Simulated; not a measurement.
# Pulling apart: 1-atom Pt bridge, between Pt (111) faces with pyramids

Aim: conductance and force as the electrodes are drawn apart.

Method: DFT PBE, plane waves, PAW; relaxation of a junction, electrodes held but for their tips, in the first sound run; inputs show where later runs differ.

**1. The starting structure**

The cell holds 63 atoms: 63 Pt. Cell: a = 8.422 Å, b = 8.422 Å, c = 25.361 Å, α = 90.0°, β = 90.0°, γ = 60.0°. Electrodes: Pt (111) 3x3 face with a four-atom pyramid; the apex atoms were set 5.053 Å apart. Regions: lower lead, 31 atoms (31 Pt); bridge, 1 atom (1 Pt); upper lead, 31 atoms (31 Pt). The structure is stacked along c, and the current runs across the ab planes.

**2. Relaxation of the scattering region, displacement 0 Å**

The bridge and the electrodes' tips relax, while 54 atoms stay at the lead's spacing, so that the ends still repeat as a lead.

The input, input.yaml:

```yaml
crystal:
  lattice:
    - [8.4216417639, 0.0, 0.0]
    - [4.210820882, 7.2933557091, 0.0]
    - [0.0, 0.0, 25.3608188969]
  atoms:
    - { symbol: Pt, position: [0.722222222, 0.722222222, 0.0] }
    - { symbol: Pt, position: [0.722222222, 0.055555556, 0.0] }
    - { symbol: Pt, position: [0.722222222, 0.388888889, 0.0] }
    - { symbol: Pt, position: [0.055555556, 0.722222222, 0.0] }
    - { symbol: Pt, position: [0.055555556, 0.055555556, 0.0] }
    - { symbol: Pt, position: [0.055555556, 0.388888889, 0.0] }
    - { symbol: Pt, position: [0.388888889, 0.722222222, 0.0] }
    - { symbol: Pt, position: [0.388888889, 0.055555556, 0.0] }
    - { symbol: Pt, position: [0.388888889, 0.388888889, 0.0] }
    - { symbol: Pt, position: [0.833333333, 0.833333333, 0.090378807] }
    - { symbol: Pt, position: [0.833333333, 0.166666667, 0.090378807] }
    - { symbol: Pt, position: [0.833333333, 0.5, 0.090378807] }
    - { symbol: Pt, position: [0.166666667, 0.833333333, 0.090378807] }
    - { symbol: Pt, position: [0.166666667, 0.166666667, 0.090378807] }
    - { symbol: Pt, position: [0.166666667, 0.5, 0.090378807] }
    - { symbol: Pt, position: [0.5, 0.833333333, 0.090378807] }
    - { symbol: Pt, position: [0.5, 0.166666667, 0.090378807] }
    - { symbol: Pt, position: [0.5, 0.5, 0.090378807] }
    - { symbol: Pt, position: [0.944444444, 0.944444444, 0.180757615] }
    - { symbol: Pt, position: [0.944444444, 0.277777778, 0.180757615] }
    - { symbol: Pt, position: [0.944444444, 0.611111111, 0.180757615] }
    - { symbol: Pt, position: [0.277777778, 0.944444444, 0.180757615] }
    - { symbol: Pt, position: [0.277777778, 0.277777778, 0.180757615] }
    - { symbol: Pt, position: [0.277777778, 0.611111111, 0.180757615] }
    - { symbol: Pt, position: [0.611111111, 0.944444444, 0.180757615] }
    - { symbol: Pt, position: [0.611111111, 0.277777778, 0.180757615] }
    - { symbol: Pt, position: [0.611111111, 0.611111111, 0.180757615] }
    - { symbol: Pt, position: [0.388888889, 0.388888889, 0.271136422] }
    - { symbol: Pt, position: [0.722222222, 0.388888889, 0.271136422] }
    - { symbol: Pt, position: [0.388888889, 0.722222222, 0.271136422] }
    - { symbol: Pt, position: [0.5, 0.5, 0.355188713] }
    - { symbol: Pt, position: [0.511874169, 0.5, 0.454810596] }
    - { symbol: Pt, position: [0.5, 0.5, 0.554432479] }
    - { symbol: Pt, position: [0.611111111, 0.611111111, 0.63848477] }
    - { symbol: Pt, position: [0.277777778, 0.611111111, 0.63848477] }
    - { symbol: Pt, position: [0.611111111, 0.277777778, 0.63848477] }
    - { symbol: Pt, position: [0.388888889, 0.388888889, 0.728863578] }
    - { symbol: Pt, position: [0.388888889, 0.722222222, 0.728863578] }
    - { symbol: Pt, position: [0.388888889, 0.055555556, 0.728863578] }
    - { symbol: Pt, position: [0.722222222, 0.388888889, 0.728863578] }
    - { symbol: Pt, position: [0.722222222, 0.722222222, 0.728863578] }
    - { symbol: Pt, position: [0.722222222, 0.055555556, 0.728863578] }
    - { symbol: Pt, position: [0.055555556, 0.388888889, 0.728863578] }
    - { symbol: Pt, position: [0.055555556, 0.722222222, 0.728863578] }
    - { symbol: Pt, position: [0.055555556, 0.055555556, 0.728863578] }
    - { symbol: Pt, position: [0.5, 0.5, 0.819242385] }
    - { symbol: Pt, position: [0.5, 0.833333333, 0.819242385] }
    - { symbol: Pt, position: [0.5, 0.166666667, 0.819242385] }
    - { symbol: Pt, position: [0.833333333, 0.5, 0.819242385] }
    - { symbol: Pt, position: [0.833333333, 0.833333333, 0.819242385] }
    - { symbol: Pt, position: [0.833333333, 0.166666667, 0.819242385] }
    - { symbol: Pt, position: [0.166666667, 0.5, 0.819242385] }
    - { symbol: Pt, position: [0.166666667, 0.833333333, 0.819242385] }
    - { symbol: Pt, position: [0.166666667, 0.166666667, 0.819242385] }
    - { symbol: Pt, position: [0.611111111, 0.611111111, 0.909621193] }
    - { symbol: Pt, position: [0.611111111, 0.944444444, 0.909621193] }
    - { symbol: Pt, position: [0.611111111, 0.277777778, 0.909621193] }
    - { symbol: Pt, position: [0.944444444, 0.611111111, 0.909621193] }
    - { symbol: Pt, position: [0.944444444, 0.944444444, 0.909621193] }
    - { symbol: Pt, position: [0.944444444, 0.277777778, 0.909621193] }
    - { symbol: Pt, position: [0.277777778, 0.611111111, 0.909621193] }
    - { symbol: Pt, position: [0.277777778, 0.944444444, 0.909621193] }
    - { symbol: Pt, position: [0.277777778, 0.277777778, 0.909621193] }
kpoints:
  mp_grid: { grid: [2, 2, 1] }
scf:
  occupations: { method: fermi_dirac, width: 0.1 }
hamiltonian:
  xc: pbe
relax:
  constraints:
    - { sites: [0, 1, 2, 3, 4, 5, 6, 7, 8, 9, 10, 11, 12, 13, 14, 15, 16, 17, 18, 19, 20, 21, 22, 23, 24, 25, 26, 36, 37, 38, 39, 40, 41, 42, 43, 44, 45, 46, 47, 48, 49, 50, 51, 52, 53, 54, 55, 56, 57, 58, 59, 60, 61, 62] }
  f_tol: 0.05
  max_steps: 45
```

Run with:

```sh
> dft run input.yaml --threads 16 --pin off --max-ram 61440MiB --backend cuda --events-out ev --progress --plain --runs-dir out --max-vram 78GiB
```

Numbers of over 12 decimals in the logs are rounded to 6 here.

Output:

```text
Engine: dft, aarch64-unknown-linux-gnu
Pseudopotentials: kind: paw
Pseudopotential: Pt, paw, valence charge 18, recommended cutoff 420 eV (normal), Pt.paw
Functional definition: PBE
  parameter kappa = 0.804
  parameter beta = 0.066725
  exchange = pbe_x(kappa = kappa, mu = beta*pi^2/3)
  correlation = pbe_c(beta = beta)
[...]
Crystal: 63 atoms, lattice volume = 1557.713 Å³
Basis set: ecut = 420 eV, 30415 PW (Γ), exchange–correlation on 120×120×360 points (8 copies of the dense FFT grid, shifted against one another)
Bands: 681, of which v1, the nominal top of the filled ones, is band 567 counted from 1 (566 counted from 0)
Symmetry: 2 space group operations
Space group: C2 (ITA 5), of the structure as read, at distance tolerance 1.2e-4 Å
k-points: 3 of 4
Non-local potential: Pt, projectors of the file, l = 0: 3, l = 1: 2, l = 2: 2, l = 3: 1
PAW form: soft (Blöchl's): semilocal exchange-correlation on the pseudo side does not see the compensation charge
PAW one-centre angular grid: Pt, 590 points (default); XC on 64 Gauss nodes
Initial density: superposition of atomic densities (neutral atoms: chi_scale 0, normalization atom), corrected by the library's trained network
Initial wavefunctions: pseudopotential atomic-orbital guess
[...]
Functional: x = pbe(κ = 0.804, μ = 0.219515), c = pbe(β = 0.066725)
SCF iter   1: F=—  HF=-788934.266535 eV  |F-HF|=—  |Δ(HF+E_count)|=         —  Δρ=2.24e-2  dr2=1.75e2  ethr=1.77e-3  ⟨swp⟩=7.0  Hψ=7617  notcnv=0  defer=118
preconditioner: auto → LDOS  [metal: Δε(μ)=0.003 eV  Ē_g=7.260 eV  σ=0.100 eV  W_gap=0.01  n_scr=440 (ndim 8)  ℏωp=23.6 eV  f_vac=0.309  D(μ)=90.26/eV (n_scr^D=920)  β→1.0]
SCF iter   2: F=—  HF=-788933.267976 eV  |F-HF|=—  |Δ(HF+E_count)|=   9.99e-1  Δρ=2.60e-2  dr2=8.39e1  ethr=1.77e-3  ⟨swp⟩=2.0  Hψ=2415  notcnv=0  defer=177
[...]
SCF iter  11: F=-788932.859202 eV  HF=-788932.859232 eV  |F-HF|=2.94e-5  |Δ(HF+E_count)|=   2.62e-5  Δρ=2.02e-5  dr2=3.10e-5  ethr=5.51e-9  ⟨swp⟩=3.0  Hψ=7117  notcnv=0
SCF 1 converged in 11 iterations: F = -788932.859202 eV  dr2 = 3.10e-5
  greatest PAW one-centre occupation: 1.000 electrons in one spin orbital (limit 2), on the Pt atom at site 59 (counted from 0), in its partial waves of l = 0
relax step   1: F+E_penalty+E_count = -788932.85920221 eV  Δ(F+E_penalty+E_count) = +0.000e0 eV  max|allowed force component| = 9.323e-1 eV/Å  Δτ_max = 0.0000 Å  (11 SCF iters, dr2 threshold 6.25e-5 eV, accepted)
[...]
SCF iter   1: F=—  HF=-788933.989530 eV  |F-HF|=—  |Δ(HF+E_count)|=         —  Δρ=2.79e-2  dr2=8.71e1  ethr=3.10e-3  ⟨swp⟩=4.3  Hψ=4092  notcnv=0  defer=175
preconditioner: auto → LDOS  [metal: Δε(μ)=0.045 eV  Ē_g=7.380 eV  σ=0.100 eV  W_gap=0.11  n_scr=440 (ndim 8)  ℏωp=23.6 eV  f_vac=0.316  D(μ)=103.19/eV (n_scr^D=1118)  β→1.0]
SCF iter   2: F=—  HF=-788933.029859 eV  |F-HF|=—  |Δ(HF+E_count)|=   9.60e-1  Δρ=9.43e-3  dr2=1.08e0  ethr=3.10e-3  ⟨swp⟩=2.0  Hψ=2374  notcnv=0  defer=178
[...]
SCF iter   9: F=-788932.935288 eV  HF=-788932.935317 eV  |F-HF|=2.97e-5  |Δ(HF+E_count)|=   4.22e-6  Δρ=2.85e-5  dr2=3.39e-5  ethr=4.79e-9  ⟨swp⟩=3.0  Hψ=7347  notcnv=0
SCF 2 converged in 9 iterations: F = -788932.935288 eV  dr2 = 3.39e-5
  greatest PAW one-centre occupation: 1.000 electrons in one spin orbital (limit 2), on the Pt atom at site 37 (counted from 0), in its partial waves of l = 0
relax step   2: F+E_penalty+E_count = -788932.93528769 eV  Δ(F+E_penalty+E_count) = -7.609e-2 eV  max|allowed force component| = 1.496e0 eV/Å  Δτ_max = 0.1963 Å  (9 SCF iters, dr2 threshold 5.43e-5 eV, accepted)
[...]
iter 1 solved again at ethr=5.48e-4 eV; its pass at ethr=3.10e-3 eV (dr2=6.21e0 eV) is discarded
[...]
SCF iter   7: F=-788933.270191 eV  HF=-788933.270262 eV  |F-HF|=7.17e-5  |Δ(HF+E_count)|=   1.66e-5  Δρ=4.76e-5  dr2=8.35e-5  ethr=8.82e-9  ⟨swp⟩=3.0  Hψ=6585  notcnv=0
SCF 3 converged in 7 iterations: F = -788933.270191 eV  dr2 = 8.35e-5
[...]
relax step   3: F+E_penalty+E_count = -788933.27019060 eV  Δ(F+E_penalty+E_count) = -3.349e-1 eV  max|allowed force component| = 2.187e-1 eV/Å  Δτ_max = 0.0712 Å  (7 SCF iters, dr2 threshold 1.00e-4 eV, accepted)
[...]
relax step   4: F+E_penalty+E_count = -788933.28301468 eV  Δ(F+E_penalty+E_count) = -1.282e-2 eV  max|allowed force component| = 4.544e-2 eV/Å  Δτ_max = 0.1508 Å  (9 SCF iters, dr2 threshold 2.99e-6 eV, accepted)
[...]
SCF 5 converged in 4 iterations: F = -788933.283015 eV  dr2 = 1.21e-8
relax step   5: F+E_penalty+E_count = -788933.28301512 eV  Δ(F+E_penalty+E_count) = -4.444e-7 eV  max|allowed force component| = 4.553e-2 eV/Å  Δτ_max = 0.0000 Å  (4 SCF iters, accepted)
SCF converged after 4 iterations
[...]
- { symbol: Pt, position: [0.055556, 0.722222, -2.142857062427593e-10] }
    - { symbol: Pt, position: [0.055556, 0.055556, -2.142857062427593e-10] }
    - { symbol: Pt, position: [0.055556, 0.388889, -2.142857062427593e-10] }
    - { symbol: Pt, position: [0.388888889, 0.722222222, -2.142857062427593e-10] }
    - { symbol: Pt, position: [0.388889, 0.055556, -2.142857062427593e-10] }
    - { symbol: Pt, position: [0.388888889, 0.388889, -2.142857062427593e-10] }
    - { symbol: Pt, position: [0.833333, 0.833333, 0.090379] }
    - { symbol: Pt, position: [0.833333333, 0.166666667, 0.090379] }
    - { symbol: Pt, position: [0.833333, 0.5, 0.090379] }
    - { symbol: Pt, position: [0.166667, 0.833333, 0.090379] }
    - { symbol: Pt, position: [0.166667, 0.166666667, 0.090379] }
    - { symbol: Pt, position: [0.166666667, 0.500000, 0.090379] }
    - { symbol: Pt, position: [0.5, 0.833333, 0.090379] }
    - { symbol: Pt, position: [0.5, 0.166667, 0.090379] }
    - { symbol: Pt, position: [0.500000, 0.5, 0.090379] }
    - { symbol: Pt, position: [0.9444444445, 0.944444, 0.180758] }
    - { symbol: Pt, position: [0.944444444, 0.277778, 0.180758] }
    - { symbol: Pt, position: [0.944444, 0.611111, 0.180758] }
    - { symbol: Pt, position: [0.277778, 0.944444, 0.180758] }
    - { symbol: Pt, position: [0.277778, 0.277777778, 0.180758] }
    - { symbol: Pt, position: [0.277778, 0.611111, 0.180758] }
    - { symbol: Pt, position: [0.611111, 0.944444, 0.180758] }
    - { symbol: Pt, position: [0.611111111, 0.277777778, 0.180758] }
    - { symbol: Pt, position: [0.611111111, 0.611111, 0.180758] }
    - { symbol: Pt, position: [0.393799, 0.393442, 0.267310] }
    - { symbol: Pt, position: [0.712582, 0.393767, 0.267625] }
    - { symbol: Pt, position: [0.393895, 0.712714, 0.267449] }
    - { symbol: Pt, position: [0.498865, 0.500255, 0.353869] }
    - { symbol: Pt, position: [0.535182, 0.500000, 0.454811] }
    - { symbol: Pt, position: [0.499119, 0.499745, 0.555752] }
    - { symbol: Pt, position: [0.606349, 0.606233, 0.641996] }
    - { symbol: Pt, position: [0.287241, 0.606558, 0.642311] }
    - { symbol: Pt, position: [0.606610, 0.287286, 0.642173] }
    - { symbol: Pt, position: [0.388888889, 0.388889, 0.728864] }
    - { symbol: Pt, position: [0.388888889, 0.722222222, 0.728864] }
    - { symbol: Pt, position: [0.388889, 0.055556, 0.728864] }
    - { symbol: Pt, position: [0.722222222, 0.388889, 0.728864] }
    - { symbol: Pt, position: [0.722222, 0.722222, 0.728864] }
    - { symbol: Pt, position: [0.722222222, 0.055556, 0.728864] }
    - { symbol: Pt, position: [0.055556, 0.388889, 0.728864] }
[...]
- { symbol: Pt, position: [0.166666667, 0.500000, 0.819242] }
    - { symbol: Pt, position: [0.166667, 0.833333, 0.819242] }
    - { symbol: Pt, position: [0.166667, 0.166666667, 0.819242] }
    - { symbol: Pt, position: [0.611111111, 0.611111, 0.909621] }
    - { symbol: Pt, position: [0.611111, 0.944444, 0.909621] }
    - { symbol: Pt, position: [0.611111111, 0.277777778, 0.909621] }
    - { symbol: Pt, position: [0.944444, 0.611111, 0.909621] }
    - { symbol: Pt, position: [0.9444444445, 0.944444, 0.909621] }
    - { symbol: Pt, position: [0.944444444, 0.277778, 0.909621] }
    - { symbol: Pt, position: [0.277778, 0.611111, 0.909621] }
    - { symbol: Pt, position: [0.277778, 0.944444, 0.909621] }
    - { symbol: Pt, position: [0.277778, 0.277777778, 0.909621] }
```

It took 6.6 s on 1 × NVIDIA GB200 with 16 threads of Arm Neoverse V2, shared host; peak memory 1.6 GiB; 14 s of CPU time.

Step by step:

| step | energy less that of the first step (eV) | largest force component (eV/Å) |
| --- | --- | --- |
| 1 | 0.0000 | 0.9323 |
| 2 | -0.0761 | 1.4958 |
| 3 | -0.4110 | 0.2187 |
| 4 | -0.4238 | 0.0454 |
| 5 | -0.4238 | 0.0455 |

The run keeps the 2 symmetry operations that it works with, so distortions that break them were not tested.

The atoms that moved most (Å):

| atom | dx | dy | dz | length |
| --- | --- | --- | --- | --- |
| Pt32 | 0.196 | 0.000 | 0.000 | 0.196 |
| Pt35 | 0.061 | -0.033 | 0.097 | 0.119 |
| Pt28 | 0.061 | 0.033 | -0.097 | 0.119 |
| Pt36 | 0.002 | 0.069 | 0.094 | 0.116 |
| Pt30 | 0.002 | -0.069 | -0.094 | 0.116 |
| Pt34 | -0.061 | -0.036 | 0.089 | 0.113 |
| Pt29 | -0.061 | 0.036 | -0.089 | 0.113 |
| Pt33 | -0.008 | -0.002 | 0.033 | 0.035 |

This step gave:

| Quantity | Value |
| --- | --- |
| energy at zero smearing | -788931.5302 eV |

The largest force component on a free atom ends at 0.046 eV/Å, under the limit of 0.05. The apex atoms end 5.12 Å apart, and their nearest bridge atoms lie at 2.58 Å (Pt–Pt) and 2.58 Å (Pt–Pt).

[end of part 1 of 6]

[Logs are printed without paths, hosts, clocks, repeated set-up lines and the standing remarks that a program may print on its own settings, such as how far it seeks lower states.]

[Hosts, paths, dates, database ids (printed as entryN), source tags and the programs' standing remarks are cut or masked in the printed files.]
